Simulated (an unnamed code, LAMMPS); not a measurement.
# Liquid 1,3,5-triphenylbenzene at 473 K (84 atoms): a short ab initio trajectory, part 3 of 3

Wanted: a short trajectory of liquid 1,3,5-triphenylbenzene at 473 K (84 atoms) with its pair distributions.

unnamed code; Kohn-Sham DFT, PBE+D4, PAW (set soft_2), plane waves.

The cell: 48 C and 36 H. The network of contacts between molecules at the start is that of the classical potential that made the cell. The density was typed from a rule of thumb and may lie off the real one at this temperature. Only the Γ point is sampled, in a cell whose shortest periodic width is 10 Å.

So far, density (g/cm³): step 5 (structure statistics late in the run) 1.03.

### 6. Single point at the last frame

The last frame is solved once more, with the analyses that the dynamics left out.

Input file input.yaml:

```yaml
crystal:
  lattice:
    - [9.95972, 0.0, 0.0]
    - [0.0, 9.95972, 0.0]
    - [0.0, 0.0, 9.95972]
  atoms:
    - { symbol: C, position: [0.09553, 0.04125, 0.86386] }
    - { symbol: C, position: [0.15892, 0.16212, 0.82476] }
    - { symbol: C, position: [0.15471, 0.27562, 0.90811] }
    - { symbol: C, position: [0.10122, 0.25398, 0.03101] }
    - { symbol: C, position: [0.04372, 0.14197, 0.07956] }
    - { symbol: C, position: [0.03814, 0.03347, 0.99115] }
    - { symbol: C, position: [0.96184, 0.91395, 0.0324] }
    - { symbol: C, position: [0.90051, 0.9101, 0.15852] }
    - { symbol: C, position: [0.82379, 0.79942, 0.20756] }
    - { symbol: C, position: [0.7635, 0.81022, 0.33704] }
    - { symbol: C, position: [0.82317, 0.77628, 0.4562] }
    - { symbol: C, position: [0.74741, 0.79377, 0.57524] }
    - { symbol: C, position: [0.63094, 0.86906, 0.57291] }
    - { symbol: C, position: [0.57051, 0.9059, 0.45251] }
    - { symbol: C, position: [0.63775, 0.87383, 0.33286] }
    - { symbol: C, position: [0.80845, 0.68965, 0.12589] }
    - { symbol: C, position: [0.8663, 0.69526, 0.99315] }
    - { symbol: C, position: [0.81546, 0.59835, 0.89147] }
    - { symbol: C, position: [0.89582, 0.53714, 0.79258] }
    - { symbol: C, position: [0.84472, 0.43675, 0.71222] }
    - { symbol: C, position: [0.70697, 0.39553, 0.72477] }
    - { symbol: C, position: [0.62843, 0.46635, 0.81573] }
    - { symbol: C, position: [0.68411, 0.56186, 0.89857] }
    - { symbol: C, position: [0.93635, 0.80152, 0.94805] }
    - { symbol: H, position: [0.09912, 0.94856, 0.80814] }
    - { symbol: H, position: [0.22752, 0.15676, 0.74632] }
    - { symbol: H, position: [0.20502, 0.36819, 0.88425] }
    - { symbol: H, position: [0.10573, 0.33484, 0.10325] }
    - { symbol: H, position: [0.03223, 0.12545, 0.18271] }
    - { symbol: H, position: [0.89993, 0.98888, 0.23159] }
    - { symbol: H, position: [0.92358, 0.73842, 0.45826] }
    - { symbol: H, position: [0.79603, 0.78282, 0.6731] }
    - { symbol: H, position: [0.57002, 0.88736, 0.66855] }
    - { symbol: H, position: [0.46978, 0.9517, 0.45662] }
    - { symbol: H, position: [0.60461, 0.88695, 0.23046] }
    - { symbol: H, position: [0.77716, 0.59195, 0.16463] }
    - { symbol: H, position: [0.99646, 0.57279, 0.77715] }
    - { symbol: H, position: [0.91064, 0.38146, 0.63769] }
    - { symbol: H, position: [0.66619, 0.3244, 0.64662] }
    - { symbol: H, position: [0.52009, 0.44093, 0.82324] }
    - { symbol: H, position: [0.61004, 0.62102, 0.95177] }
    - { symbol: H, position: [0.97221, 0.812, 0.84152] }
    - { symbol: C, position: [0.39195, 0.08024, 0.14266] }
    - { symbol: C, position: [0.3381, 0.98951, 0.05636] }
    - { symbol: C, position: [0.39718, 0.96545, 0.92723] }
    - { symbol: C, position: [0.5076, 0.0377, 0.89682] }
    - { symbol: C, position: [0.55593, 0.14367, 0.97379] }
    - { symbol: C, position: [0.49837, 0.15613, 0.09606] }
    - { symbol: C, position: [0.55388, 0.25435, 0.18358] }
    - { symbol: C, position: [0.68336, 0.23636, 0.23457] }
    - { symbol: C, position: [0.74558, 0.33907, 0.30686] }
    - { symbol: C, position: [0.88797, 0.32289, 0.35301] }
    - { symbol: C, position: [0.93921, 0.19847, 0.3945] }
    - { symbol: C, position: [0.06409, 0.18552, 0.45086] }
    - { symbol: C, position: [0.15358, 0.29408, 0.46067] }
    - { symbol: C, position: [0.10561, 0.41848, 0.41172] }
    - { symbol: C, position: [0.97281, 0.43946, 0.36539] }
    - { symbol: C, position: [0.66274, 0.45154, 0.34928] }
    - { symbol: C, position: [0.53074, 0.46118, 0.30356] }
    - { symbol: C, position: [0.43874, 0.56503, 0.3546] }
    - { symbol: C, position: [0.37708, 0.65491, 0.26804] }
    - { symbol: C, position: [0.29063, 0.75388, 0.31769] }
    - { symbol: C, position: [0.26497, 0.7632, 0.44858] }
    - { symbol: C, position: [0.34345, 0.68766, 0.54075] }
    - { symbol: C, position: [0.42267, 0.5837, 0.49613] }
    - { symbol: C, position: [0.48126, 0.36539, 0.21638] }
    - { symbol: H, position: [0.35214, 0.0964, 0.24782] }
    - { symbol: H, position: [0.25886, 0.93044, 0.08342] }
    - { symbol: H, position: [0.36536, 0.88332, 0.86776] }
    - { symbol: H, position: [0.55908, 0.02358, 0.8003] }
    - { symbol: H, position: [0.6357, 0.20898, 0.94965] }
    - { symbol: H, position: [0.73626, 0.14925, 0.18525] }
    - { symbol: H, position: [0.87341, 0.10495, 0.38843] }
    - { symbol: H, position: [0.10064, 0.08853, 0.48348] }
    - { symbol: H, position: [0.25052, 0.28009, 0.48932] }
    - { symbol: H, position: [0.18609, 0.49361, 0.41474] }
    - { symbol: H, position: [0.94916, 0.54239, 0.33708] }
    - { symbol: H, position: [0.71027, 0.51055, 0.42964] }
    - { symbol: H, position: [0.38813, 0.67221, 0.16144] }
    - { symbol: H, position: [0.22124, 0.7938, 0.24999] }
    - { symbol: H, position: [0.17904, 0.82719, 0.48054] }
    - { symbol: H, position: [0.32862, 0.70151, 0.64866] }
    - { symbol: H, position: [0.48387, 0.54252, 0.57538] }
    - { symbol: H, position: [0.38758, 0.37044, 0.16243] }
kpoints:
  mp_grid: { grid: [1, 1, 1] }
hamiltonian:
  xc: pbe
  dispersion: d4
scf:
  occupations: { method: gaussian, width: 0.05 }
output:
  forces: true
  stress: true
  populations: true
  dos:
    method: { smearing: { sigma: 0.1 } }
    de: 0.1
    projected: { site_lists: { C: [C], H: [H] } }
  eigenvalues: true
  write_density: true
  write_potential: true
  volumetric_format: npy
```

On the command line:

```
$ dft run input.yaml --threads 4 --pin off --max-ram 8192MiB --backend cpu --events-out ev --progress --plain --runs-dir out
```

Numbers of over 12 decimals in the logs are rounded to 6 here.

Log:

```text
[...]
Crystal: 84 atoms, lattice volume = 987.965 Å³
Basis set: ecut = 420 eV, 19309 PW (Γ), exchange–correlation on 144×144×144 points (8 copies of the dense FFT grid, shifted against one another)
Bands: 198, of which v1, the nominal top of the filled ones, is band 114 counted from 1 (113 counted from 0)
Symmetry: 1 space group operations
[...]
k-points: 1
[...]
SCF iter   1: F=—  HF=-12617.726286 eV  |F-HF|=—  |Δ(HF+E_count)|=         —  Δρ=3.42e-3  dr2=1.50e-1  ethr=1.77e-3  ⟨swp⟩=6.0  Hψ=909  notcnv=0  defer=44
[...]
SCF iter   9: F=-12617.725342 eV  HF=-12617.725342 eV  |F-HF|=6.65e-8  |Δ(HF+E_count)|=   1.35e-7  Δρ=2.06e-6  dr2=6.74e-8  ethr=4.39e-11  ⟨swp⟩=22.0  Hψ=1785  notcnv=0
SCF 1 converged in 9 iterations: F = -12617.725342 eV  dr2 = 6.74e-8
[...]
WARN: The input density's exchange-correlation potential varies sharply where the density is thin. Do not read a vacuum level from v_tot or v_xc, or from such a field of the output density. On a cell that repeats whose density bears no net charge and no dipole along the vacuum's axis use v_es (v_loc + v_h of the components); [...]
SCF converged after 9 iterations
Free energy (F): -12617.725342 eV
[...]
Internal energy: -12617.725342 eV  (E = F + TS)
E sigma→0 (E₀):  -12617.725342 eV
Fermi energy:    1.334044 eV
[...]
--- Forces (eV/Å), atoms counted from 1 ---
  atom   1  C      0.29024865     1.33093159     0.48054898
  atom   2  C     -0.74249825    -0.69055091     1.24585028
  atom   3  C      0.39562572    -1.51824869    -1.60168430
  atom   4  C     -0.19887851     2.87551632     2.26902648
  atom   5  C      0.66193288    -1.67988191    -1.72661323
  atom   6  C     -1.34472582    -0.77398497    -0.10952053
  atom   7  C     -0.25295016    -0.55609711     0.51008833
  atom   8  C     -0.77343726    -1.03368949     0.38368260
  atom   9  C      1.93855215     0.28001328    -1.86062584
  atom  10  C     -1.05682111     0.73932618     0.49597054
  atom  11  C     -0.99593965    -0.09778944     1.31183540
  atom  12  C      1.58048250     1.19679676     0.26206579
  atom  13  C     -1.76008688    -0.30965621     1.19600989
  atom  14  C     -0.15217079     0.02235880    -0.72006944
[...]
atom  83  H      0.34975249    -1.01869706    -0.22930247
  atom  84  H     -0.73389009     0.56553185     0.32292631
  max |Σ_I F_I| component: 8.58e-5 eV/Å
--- Stress (GPa, compression-positive) ---
        2.121668       0.768846      -0.211344
        0.768846       2.365467       0.933411
       -0.211343       0.933412       2.502350
  P = ⅓ Tr σ = 2.3298 GPa (23.298 kbar)
--- Band table (eV) ---
[...]
--- Löwdin populations: 84 sites ---
  site symbol       q [e]
     0      C      4.1393
     1      C      4.1233
     2      C      4.1282
[...]
83      H      0.8021
  spilling = 0.012255 (of n_electrons = 228.000000)
```

Wall time 7.9 s (4 threads of Arm Neoverse V2, shared host); peak memory 0.93 GiB.

The program notes that the exchange-correlation potential is rough where the density is thin.

Read from the output:

```
free energy                                      : -12617.7253 eV
free energy per atom                             : -150.2110 eV/atom
SCF cycles                                       : 9
pressure                                         : 2.33 GPa
r.m.s. force component                           : 1.002 eV/Å
longest force                                    : 4.647 eV/Å
Fermi energy                                     : 1.334 eV
gap (highest filled to lowest empty level) : 3.132 eV
spilling of the projection                       : 0.01226
```

Length of the force by element:

```csv
element,coordination,atoms,mean length of the force (eV/Å),spread,least,most
C,all,48,1.85,0.825,0.366,4.65
H,all,36,1.08,0.613,0.128,2.99
```

Löwdin charges by element (they lack the spilled electrons, 0.033 e an atom on average):

```csv
element,coordination,atoms,mean charge (e),spread,least,most
C,all,48,-0.0864,0.0781,-0.157,0.0648
H,all,36,0.193,0.0135,0.163,0.225
```

States in the cell by windows of 1 eV, zero at the Fermi level; the larger projections on atomic orbitals stand beside the total:

```csv
from (eV),to (eV),total,C p,H s,C s
-18,-17,11.9,2.4,0.8,8.5
-17,-16,0.2,0.1,0.0,0.1
-16,-15,8.3,2.5,0.5,5.2
-15,-14,16.5,4.6,1.7,9.9
-14,-13,7.1,2.3,0.6,4.0
-13,-12,0.4,0.2,0.0,0.1
-12,-11,18.5,10.2,2.1,5.8
-11,-10,10.8,6.3,1.4,3.0
-10,-9,6.3,4.3,1.1,0.7
-9,-8,12.7,8.3,3.0,1.2
-8,-7,22.6,16.3,3.7,2.2
-7,-6,28.6,21.9,5.5,0.9
-6,-5,17.1,14.8,1.9,0.2
-5,-4,24.1,18.9,4.8,0.2
-4,-3,11.3,9.7,1.4,0.1
-3,-2,20.7,20.4,0.1,0.2
-2,-1,7.0,6.9,0.0,0.1
-1,1,0.0,0.0,0.0,0.0
1,2,5.2,4.8,0.1,0.1
2,3,21.0,17.5,1.1,0.5
3,4,11.6,7.4,1.3,0.6
4,5,10.7,1.6,3.0,1.0
```

Between -19 and -18 eV lie 4 more states.

The levels nearest the highest filled one (over half full), pooled over k-points and spins:

```csv
level less the highest filled one (eV),occupation
-0.646,2
-0.584,2
-0.422,2
-0.309,2
-0.249,2
0,2
3.13,0
3.40,0
3.59,0
3.63,0
3.90,0
3.91,0
```

Electrostatic potential energy in the ab plane at fractional z = 0.449, with atoms of C and H within 0.2 Å of it. With pseudopotentials it is smooth inside the atoms' cores, unlike the true potential.

Values in eV, 13 rows by 16 columns, each cell a mean:
```
  5   4   4   4   5   5   2 -26 -20 -28  -4   5   5   5   5   5
  5   4   0  -1   2   4   4   1 -21 -36  -8   2   1   0   3   5
  4   4  -3 -21 -35  -9   4   5   3   2   3   1 -23 -40 -13   0
  4   5   3 -13 -31 -10   2   5   5   6   5   4 -10 -23 -19 -11
  5   5   5   4   2  -1  -8  -5   4   5   5   5   4   4   4   4
  5   5   4   3   4   1 -22 -18   2   5   3  -2   3   5   5   5
  1  -6  -8  -7   4   4   1   1   3   4   0 -17   0   5   4   1
 -3 -34 -24   1   4   5   5   5   5   4   3   3   4   4   3  -1
  2 -12 -33 -14   1   4   5   5   5   5   5   5   4   3   1   2
 -8 -21 -35 -18  -3   4   5   5   5   6   6   5   5   3  -2  -5
-33 -42  -7   3   4   5   5   5   5   6   6   5   5   3 -10 -18
 -5 -16  -2   4   5   5   5   5   5   6   6   6   5   3   1   1
  4   1   3   4   5   5   4   2   3   4   5   6   5   4   4   4
```
Columns run along a (10.0 Å; values clipped at the 3rd and 97th percentile), rows up along b (10.0 Å). Atoms in or near the plane, at fractional coordinates: C at (0.82, 0.78), C at (0.57, 0.91), H at (0.92, 0.74), H at (0.47, 0.95), C at (0.06, 0.19), C at (0.15, 0.29), C at (0.26, 0.76), H at (0.71, 0.51).

Valence density in the ab plane at fractional z = 0.449, with atoms of C and H within 0.2 Å of it. It is the smooth field of the valence electrons, not physical close to the nuclei.

Ten even steps from '_' (0.0 e/Å³) to '@' (1.9 e/Å³), each cell a mean:
```
________________________::**++++==::..__________________
________________________::##%%@@%%**--..________________
__________....__________..::++##@@##--..____....________
________::====--::..________::--++==::....::====::..____
________::**%%##**--..________......____..==%%%%**--..__
________..==##@@@@++::__________________..==%%@@@@%%++..
__________..==####==::..________________..::==++++**++..
____________..::--::::::....________________..........__
________________....::====::..__________________________
__________________..==##%%++..__________________________
__________________..--**%%++..________....______________
__....::----..______..::--::________..====..____________
::--==++++==..____________________..::--::..________..::
--==**##**::..______________________......________....::
::--**%%##--..____________________________________......
__..==%%@@++--..________________________________......__
__..==%%@@%%**--..______________________________........
::==**@@@@##++--..______________________________..::--::
##%%@@@@++--....________________________________..--++**
@@@@@@##::..____________________________________..--++**
==**%%**::______________________________________..::----
..--++==..______________________________________......__
__......________________________________________________
__________________________........______________________
```
Columns run along a (10.0 Å), rows up along b (10.0 Å). Atoms in or near the plane, at fractional coordinates: C at (0.82, 0.78), C at (0.57, 0.91), H at (0.92, 0.74), H at (0.47, 0.95), C at (0.06, 0.19), C at (0.15, 0.29), C at (0.26, 0.76), H at (0.71, 0.51).

Mean Löwdin charges: C -0.09, H +0.19 e (they miss 1.2 % of the electrons, so they add up to more than the cell's charge). The largest share in the top eV of filled states is C p (99 % of the projected weight), and in the lowest eV of empty states C p (96 % of the projected weight).

A closer look about H38, picked at random: 13 atoms, nearest first, numbered in the order of the input, with positions taken from that point.

```csv
atom,x,y,z,distance (Å),bonds,Löwdin charge (e),Fx,Fy,Fz (eV/Å)
H38,0.00,0.00,0.00,0.00,1,0.19,-0.69,0.81,0.79
C20,-0.66,0.55,0.74,1.13,3,-0.10,-0.53,-1.52,-1.02
C19,-0.15,1.55,1.54,2.19,3,-0.14,-0.22,0.12,0.27
C21,-2.03,0.14,0.87,2.21,3,-0.13,1.17,0.27,-1.21
H39,-2.43,-0.57,0.09,2.50,1,0.19,0.29,0.49,1.09
H37,0.85,1.91,1.39,2.51,1,0.20,0.67,-0.02,0.09
C57,0.62,0.58,-2.71,2.84,3,-0.15,1.22,-1.46,0.35
C52,-0.23,-0.58,-2.84,2.90,3,0.04,-0.38,1.86,0.10
C56,1.94,0.37,-2.25,3.00,3,-0.12,0.71,-0.27,0.50
C53,0.28,-1.82,-2.42,3.04,3,-0.13,-1.68,-1.09,-0.04
C54,1.53,-1.95,-1.86,3.10,3,-0.13,1.39,0.03,0.28
C55,2.42,-0.87,-1.76,3.12,3,-0.16,-4.21,0.52,-1.90
H78,-2.00,1.29,-2.07,3.15,1,0.20,-0.58,0.41,-0.44
```

The column of bonds counts only the pairs C-C within 1.85 Å, C-H within 1.34 Å; other neighbours, such as metal atoms beside each other in a compound, aren't counted, and periodic images can show an atom twice.

### 7. Other settings

Changed here: basis.ecutwfc = "400 eV", scf.occupations.method = "cold" and scf.occupations.width = 0.3.

input.yaml, the sections that differ from step 6:

```yaml
scf:
  occupations: { method: cold, width: 0.3 }
output:
  forces: true
  stress: true
  populations: true
  dos:
    method: { smearing: { sigma: 0.08 } }
    de: 0.1
    projected: { site_lists: { C: [C], H: [H] } }
  eigenvalues: true
basis:
  ecutwfc: "400 eV"
# crystal, kpoints, hamiltonian: as in step 6
```

Log:

```text
Warning: basis.ecutwfc = 400 eV is below the records' recommended 420 eV, and the density's cutoff is lower with it unless basis.ecutrho_ratio is high enough to keep the records' density cutoff: compare with a run at a higher cutoff
[...]
Crystal: 84 atoms, lattice volume = 987.965 Å³
Basis set: ecut = 400 eV, 17845 PW (Γ), exchange–correlation on 144×144×144 points (8 copies of the dense FFT grid, shifted against one another)
Bands: 198, of which v1, the nominal top of the filled ones, is band 114 counted from 1 (113 counted from 0)
Symmetry: 1 space group operations
[...]
k-points: 1
[...]
SCF iter   1: F=—  HF=-12617.506183 eV  |F-HF|=—  |Δ(HF+E_count)|=         —  Δρ=3.47e-3  dr2=1.53e-1  ethr=1.77e-3  ⟨swp⟩=8.0  Hψ=1030  notcnv=0
[...]
SCF iter   9: F=-12617.508050 eV  HF=-12617.508050 eV  |F-HF|=3.73e-8  |Δ(HF+E_count)|=   1.27e-7  S|Δr|=    0.00e0  Δρ=1.42e-6  dr2=3.44e-8  ethr=4.39e-11  ⟨swp⟩=14.0  Hψ=1208  notcnv=0
SCF 1 converged in 9 iterations: F = -12617.508050 eV  dr2 = 3.44e-8
[...]
SCF converged after 9 iterations
Stability not checked: this state was not tested for a lower state beside it, because cold or Methfessel-Paxton smearing, or corrected tetrahedra, fill the levels in a way that the test cannot read (fill_not_monotonic; see scf.lower_state_search)
Free energy (F): -12617.508050 eV
[...]
Internal energy: -12617.508050 eV  (E = F + TS)
E sigma→0 (E₀):  -12617.508050 eV
Fermi energy:    1.542622 eV
Step filling:    the computed levels leave a gap of 3.1322 eV = 10.4 smearing widths at the electron count; against every level under it full and every level over it empty, smearing changes F+E_penalty+E_count by +6.30e-13 meV and its σ→0 estimate by -1.66e-10 meV
[...]
--- Forces (eV/Å), atoms counted from 1 ---
  atom   1  C      0.28971975     1.33627988     0.48321487
  atom   2  C     -0.74654643    -0.69088918     1.25095726
  atom   3  C      0.39425126    -1.52334363    -1.60295282
  atom   4  C     -0.19858594     2.87305075     2.26655022
  atom   5  C      0.66079783    -1.68166742    -1.73092352
  atom   6  C     -1.34605941    -0.77585791    -0.10869262
  atom   7  C     -0.25154473    -0.55554778     0.50821986
  atom   8  C     -0.77482406    -1.03943553     0.38026004
  atom   9  C      1.93908999     0.28105463    -1.85964640
  atom  10  C     -1.05713195     0.74032173     0.49421273
  atom  11  C     -1.00157556    -0.09534053     1.31387982
  atom  12  C      1.57969691     1.19737393     0.25610804
  atom  13  C     -1.75849694    -0.31059705     1.19198195
  atom  14  C     -0.14693725     0.01937472    -0.72085126
[...]
atom  83  H      0.35317607    -1.02113170    -0.22532301
  atom  84  H     -0.73901043     0.56634818     0.32040280
  max |Σ_I F_I| component: 7.68e-5 eV/Å
--- Stress (GPa, compression-positive) ---
        2.130620       0.770148      -0.213125
        0.770148       2.379655       0.936171
       -0.213124       0.936172       2.508441
  P = ⅓ Tr σ = 2.3396 GPa (23.396 kbar)
--- Band table (eV) ---
[...]
--- Löwdin populations: 84 sites ---
  site symbol       q [e]
     0      C      4.1394
     1      C      4.1233
     2      C      4.1283
[...]
83      H      0.8020
  spilling = 0.012261 (of n_electrons = 228.000000)
```

Run time: 7.2 s. Hardware: 4 threads; peak memory 0.89 GiB.

The program notes that the cutoff lies under the one recommended for these potentials.

Forces differ from those of the single point at the last frame by 3.1 meV/Å r.m.s., 0.31 % of their size; the energy by +2.6 meV/atom.

### 8. Outcome

| Property | Result |
| --- | --- |
| mean temperature, second half | 415.7 K |
| temperature swing, second half | 31.42 K |
| slope of the conserved energy against time, by least squares | -0.1808 meV/atom/ps |
| free energy per atom | -150.2110 eV/atom |
| pressure | 2.33 GPa |
| r.m.s. force component | 1.002 eV/Å |
| gap (highest filled to lowest empty level) | 3.132 eV |
| wall time of the 4 DFT runs | 42 min |

**Reading.** Over the second half of 400 fs the temperature averages 416 K with swings of 31 K r.m.s. The conserved energy stays within 0.16 meV/atom, peak to peak. The run spans 0.40 ps, too short for its means to be equilibrium values. With the cutoffs above, all C atoms have 3 and all H atoms have 1 bonded neighbour. The highest filled and lowest empty levels differ by 3.13 eV (at Γ alone); a semilocal functional tends to put such gaps too low. In a disordered cell it changes from sample to sample and from frame to frame.

What to keep in mind: The network of contacts between molecules at the start is that of the classical potential that made the cell; DFT moved the atoms only locally, and no bond changed. The pressure of 2.3 GPa is that of one thermal frame at a volume set beforehand, without the kinetic term and with the strain of bonds inside molecules.

Calculation beside experiment:

```csv
quantity,measured,this cell,difference,method of the measurement
nearest C–H distance,1.1 Å,1.09 Å,-1.2 %,X-ray diffraction (DRDF maximum)
nearest C–C distance,1.38 Å,1.40 Å,+1.5 %,X-ray diffraction (DRDF maximum)
```

The cell differs from the measured distances by up to 1.5 %. Distances of this cell are positions of the first main peak of g(r), or bond means where the peak is narrow; means over all bonds within a cutoff lie farther out for broad shells. The network comes from the model that made the cell; DFT moved the atoms only locally, and no bond changed.

[Logs are printed without paths, hosts, clocks, repeated set-up lines and the standing remarks that a program may print on its own settings, such as how far it seeks lower states.]

[Hosts, paths, dates, database ids (printed as entryN), source tags and the programs' standing remarks are cut or masked in the printed files.]
